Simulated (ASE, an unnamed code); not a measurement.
# C(110) slab, H on the bottom face (120 atoms): support functions against a reference, part 2 of 2

Aim: test how closely localised support functions follow the reference on C(110) slab, H on the bottom face (120 atoms), and at what cost. A setting counts as converged where the r.m.s. difference of forces stays under 1 % of the r.m.s. force.

unnamed code; Kohn-Sham DFT, LDA, PAW (set soft_2), plane waves.

The cell: 90 C and 30 H. Beside vacuum, support functions can miss their usual error bounds without a warning. The main run has no spin polarisation. The Brillouin zone is sampled at Γ only, in a cell whose shortest periodic width is 11 Å.

So far: Starting point; Plane-wave single point.

## Step 3: Distances and neighbours

Bonds and neighbours are counted at the geometry of the runs.

Normalised to the volume that the atoms fill. g(r), total and by pair (bins of 0.2 Å):

| r (Å) | total | C-C | C-H | H-H |
| --- | --- | --- | --- | --- |
| 1.00 | 0.87 | 0.00 | 2.32 | 0.00 |
| 1.20 | 0.19 | 0.00 | 0.52 | 0.00 |
| 1.40 | 0.23 | 0.40 | 0.00 | 0.00 |
| 1.60 | 2.34 | 4.16 | 0.00 | 0.00 |
| 1.80 | 0.21 | 0.00 | 0.00 | 3.36 |
| 2.00 | 0.13 | 0.00 | 0.00 | 2.11 |
| 2.20 | 0.78 | 0.00 | 2.09 | 0.00 |
| 2.40 | 0.64 | 0.83 | 0.04 | 2.46 |
| 2.60 | 2.48 | 3.28 | 1.06 | 3.78 |
| 2.80 | 0.67 | 0.10 | 1.64 | 0.00 |
| 3.00 | 1.60 | 2.64 | 0.31 | 0.00 |
| 3.20 | 0.05 | 0.00 | 0.15 | 0.00 |
| 3.40 | 0.46 | 0.01 | 1.20 | 0.00 |
| 3.60 | 0.61 | 0.84 | 0.10 | 1.54 |
| 3.80 | 0.48 | 0.84 | 0.03 | 0.00 |
| 4.00 | 0.72 | 0.46 | 1.02 | 1.17 |
| 4.20 | 0.44 | 0.03 | 1.11 | 0.07 |
| 4.40 | 1.54 | 1.80 | 0.91 | 3.06 |
| 4.60 | 0.73 | 1.00 | 0.45 | 0.00 |
| 4.80 | 0.05 | 0.01 | 0.11 | 0.00 |
| 5.00 | 0.65 | 0.56 | 0.76 | 0.77 |
| 5.20 | 0.73 | 0.78 | 0.66 | 0.74 |
| 5.40 | 0.47 | 0.20 | 0.96 | 0.00 |
| 5.60 | 0.43 | 0.67 | 0.14 | 0.00 |
| 5.80 | 0.38 | 0.43 | 0.27 | 0.56 |
| 6.00 | 0.14 | 0.03 | 0.33 | 0.02 |
| 6.20 | 0.40 | 0.35 | 0.29 | 1.48 |
| 6.40 | 0.56 | 0.53 | 0.62 | 0.46 |

Bonds by pair of elements; cutoffs follow the first minimum of g(r), held within bounds set by covalent radii, and pairs that aren't listed don't count as bonded:

| pair A-B | cutoff (Å) | bonds | mean length (Å) | spread (Å) | shortest (Å) | B about A | A about B |
| --- | --- | --- | --- | --- | --- | --- | --- |
| C-C | 1.85 | 150 | 1.55 | 0.033 | 1.48 | 3.33 | 3.33 |
| C-H | 1.34 | 30 | 1.08 | 0.029 | 1.01 | 0.333 | 1 |

How many atoms have how many bonded neighbours:

| element | mean | 1 | 3 | 4 |
| --- | --- | --- | --- | --- |
| C | 3.67 | 0 | 30 | 60 |
| H | 1 | 30 | 0 | 0 |

Bond angles (no mean is given where the spread exceeds 20°):

| angle | count | mean (°) | spread (°) |
| --- | --- | --- | --- |
| C-C-C | 360 | 109 | 1.8 |
| C-C-H | 90 | 110 | 1.9 |

Bond length by coordination (bonds to H left out):

| element | coordination | atoms | mean bond length (Å) |
| --- | --- | --- | --- |
| C | 3 | 30 | 1.55 |
| C | 4 | 60 | 1.55 |

By these cutoffs 67 % of C atoms have 4 and all H atoms have 1 bonded neighbour. The C-C-C angle averages 109° with a spread of 1.8°.

Local excerpt of 11 atoms (numbers count through the whole input) about C77, which bears the longest force among the free atoms; x, y, z are measured from there.

| atom | x | y | z | distance (Å) | bonds | Löwdin charge (e) | Fx | Fy | Fz (eV/Å) |
| --- | --- | --- | --- | --- | --- | --- | --- | --- | --- |
| C77 | 0.00 | 0.00 | 0.00 | 0.00 | 3 | -0.01 | 0.96 | -6.37 | -0.99 |
| C76 | 0.08 | 0.83 | -1.23 | 1.49 | 4 | 0.04 | -2.35 | 0.91 | -0.49 |
| C66 | -1.23 | -0.98 | 0.00 | 1.57 | 3 | 0.00 | -0.40 | 5.44 | -1.69 |
| C78 | 1.31 | -0.99 | 0.00 | 1.64 | 3 | 0.00 | -1.15 | 4.96 | -1.58 |
| C81 | -1.25 | 1.73 | -1.25 | 2.47 | 4 | 0.05 | 1.30 | -1.23 | 0.90 |
| C87 | 1.27 | 1.72 | -1.26 | 2.49 | 4 | 0.04 | 1.65 | -1.62 | 0.98 |
| C65 | -2.49 | -0.09 | -0.04 | 2.49 | 3 | 0.03 | 0.03 | -4.60 | -0.94 |
| C17 | 2.53 | -0.10 | 0.01 | 2.53 | 3 | 0.01 | 0.40 | -3.88 | -1.96 |
| C73 | 0.02 | -0.08 | -2.56 | 2.56 | 4 | -0.15 | 0.64 | -2.20 | 3.52 |
| C63 | -1.25 | -1.87 | -1.24 | 2.57 | 4 | 0.05 | 1.33 | -0.89 | 0.00 |
| C75 | 1.29 | -1.85 | -1.29 | 2.60 | 4 | 0.05 | -0.50 | -1.25 | 1.62 |

The column of bonds counts only the pairs C-C within 1.85 Å, C-H within 1.34 Å; other neighbours, such as metal atoms beside each other in a compound, aren't counted, and periodic images can show an atom twice.

## Step 4: Support functions medium

The cell is solved in localised support functions.

This step: Kohn-Sham DFT, LDA, PAW (set soft_2), localised support functions (medium) (unnamed code).

Input file input.yaml:

```yaml
crystal:
  lattice:
    - [12.61125, 0.0, 0.0]
    - [0.0, 10.701, 0.0]
    - [0.0, 0.0, 15.41223]
  atoms:
    [... the 120 atom lines of step 2 ...]
kpoints:
  mp_grid: { grid: [1, 1, 1] }
hamiltonian:
  xc: lda
scf:
  occupations: { method: fermi_dirac, width: 0.05 }
  eigensolver: { kind: { support_functions: { accuracy: medium } } }
  mixing: { beta: 0.4 }
  max_iter: 150
output:
  forces: true
  eigenvalues: true
```

Command:

```
$ dft run input.yaml --threads 8 --pin off --max-ram 15872MiB --backend cpu --events-out ev --progress --plain --runs-dir out
```

The log of the run:

```text
Warning: scf.eigensolver.kind.support_functions: disabling space-group detection — the functions' gradient is summed over unrotated k-points, so no spatial operation reduces the k-mesh or symmetrises the density; time reversal is kept, so that k and −k are solved as one point where they differ and the mesh holds both, and exact exchange and, on two spinor components, a DFT+U term hold to it where the run has them: [...]
settings of this run that can trade accuracy for cost: scf.eigensolver.kind.support_functions [...]
[...]
Crystal: 120 atoms, lattice volume = 2079.926 Å³
Basis set: ecut = 420 eV, 40631 PW (Γ)
Bands: 234, of which v1, the nominal top of the filled ones, is band 195 counted from 1 (194 counted from 0)
Symmetry: 1 space group operations
k-points: 1
[...]
SCF iter   1: F=—  HF=-22295.722900 eV  |F-HF|=—  |Δ(HF+E_count)|=         —  Δρ=6.78e-2  dr2=9.47e1  ethr=1.00e-1
[...]
SCF iter  25: F=—  HF=-22275.680908 eV  |F-HF|=—  |Δ(HF+E_count)|=   1.08e-4  Δρ=1.59e-7  dr2=1.15e-9  ethr=1.00e-12  κ⁻¹=6.1e-5(r=7)
SCF iter  26: F=-22275.681006 eV  HF=-22275.681006 eV  |F-HF|=3.59e-8  |Δ(HF+E_count)|=   9.78e-5  Δρ=9.03e-8  dr2=3.77e-10  ethr=1.00e-12
SCF 1 converged in 26 iterations: F = -22275.683780 eV  dr2 = 3.77e-10
[...]
SCF converged after 26 iterations
Stability not checked: this state was not tested for a lower state beside it, because the mixer in use, unlike msr1, does not test its closes by its own steps (another_mixer; see scf.mixing.algorithm and scf.lower_state_search)
Free energy (F): -22275.683780 eV
[...]
Internal energy: -22275.677588 eV  (E = F + TS)
E sigma→0 (E₀):  -22275.680684 eV
Entropy (-TS):   -0.006192 eV (-0.052 meV/atom)
Fermi energy:    0.095535 eV
[...]
Σ components = -22275.683780   (vs F -22275.683780, Δ=0.00e0)
--- Forces (eV/Å), atoms counted from 1 ---
  atom   1  C     -0.54418045    -0.93170309     1.12632795
  atom   2  C      1.09250201     0.92098483     0.64082515
  atom   3  C     -0.95405336    -0.73989067     1.43030169
  atom   4  C      0.39326209    -0.87480685     0.97631003
[...]
atom 120  H      0.12041815    -1.35433553    -1.72568444
  max |Σ_I F_I| component: 8.25e-4 eV/Å
--- Band table (eV) ---
[...]
```

Elapsed: 84 s, on 8 threads of Arm Neoverse V1, shared host; peak memory 3.1 GiB; 11 min of CPU time.

The program notes that the band table was not solved further than the SCF left it and it switched symmetry off. Further notices: vacuum switching off with vacuum.

Keys that differ from the reference: support_functions.accuracy = "medium", scf.max_iter = 150 and scf.mixing.beta = 0.4.

Forces differ from the reference by 4.5 meV/Å r.m.s., 0.24 % of their size, well within a tolerance of 1 %; the energy by -4.6 meV/atom. It took 84 s and 26 cycles; the reference's time can't be set against it, since the two runs asked for unlike analyses.

## Step 5: Cost against change

Differences are against the plane-wave reference (Kohn-Sham DFT, LDA, PAW (set soft_2), plane waves), whose r.m.s. force component is 1.86 eV/Å. Energies are set beside the reference only for runs with its functional, potentials and electron count. Times are for 8 threads of Arm Neoverse V1, shared host. The reference's time includes the DOS and grids, which some other runs skip.

| run | Δ force, r.m.s. (meV/Å) | share of r.m.s. force (%) | Δ energy (meV/atom) | Δ gap (eV) | cycles | time | host memory (GiB) |
| --- | --- | --- | --- | --- | --- | --- | --- |
| reference | - | - | - | - | 17 | 20 s | 1.9 |
| support functions medium | 4.46 | 0.240 | -4.62 | 2.0e-4 | 26 | 84 s | 3.1 |

## Step 6: Outcome

| Item | Value |
| --- | --- |
| free energy per atom | -185.6261 eV/atom |
| r.m.s. force component | 1.86 eV/Å |
| gap (highest filled to lowest empty level) | 0.611 eV |
| wall time of the 2 DFT runs | 1.7 min |

In words: Against plane waves at 420 eV, the forces differ by 4.5 meV/Å (0.24 %) with support functions medium. At 120 atoms the run with support functions medium takes roughly 4.3 times the time of plane waves (whose run also made extra analyses, so the like-for-like ratio is larger), in 26 SCF cycles against 17. Differences between support functions and plane waves include what basis error the plane-wave run still has.

The highest filled and lowest empty levels differ by 0.611 eV at Γ alone; the mesh holds the band edges only if they fold onto it, so the gap at this level can be narrower or closed, and states at the surface or the caps may set it. Counting bonds as in the table, 67 % of C atoms have 4 and all H atoms have 1 bonded neighbour.

**Limits.** The geometry was built by rule, was displaced at random and isn't relaxed at this level: its force components are 1.9 eV/Å r.m.s. The slab bears a dipole and has periodic images along its normal, so a spurious field crosses the vacuum.

[Logs are printed without paths, hosts, clocks, repeated set-up lines and the standing remarks that a program may print on its own settings, such as how far it seeks lower states.]

[Hosts, paths, dates, database ids (printed as entryN), source tags and the programs' standing remarks are cut or masked in the printed files.]
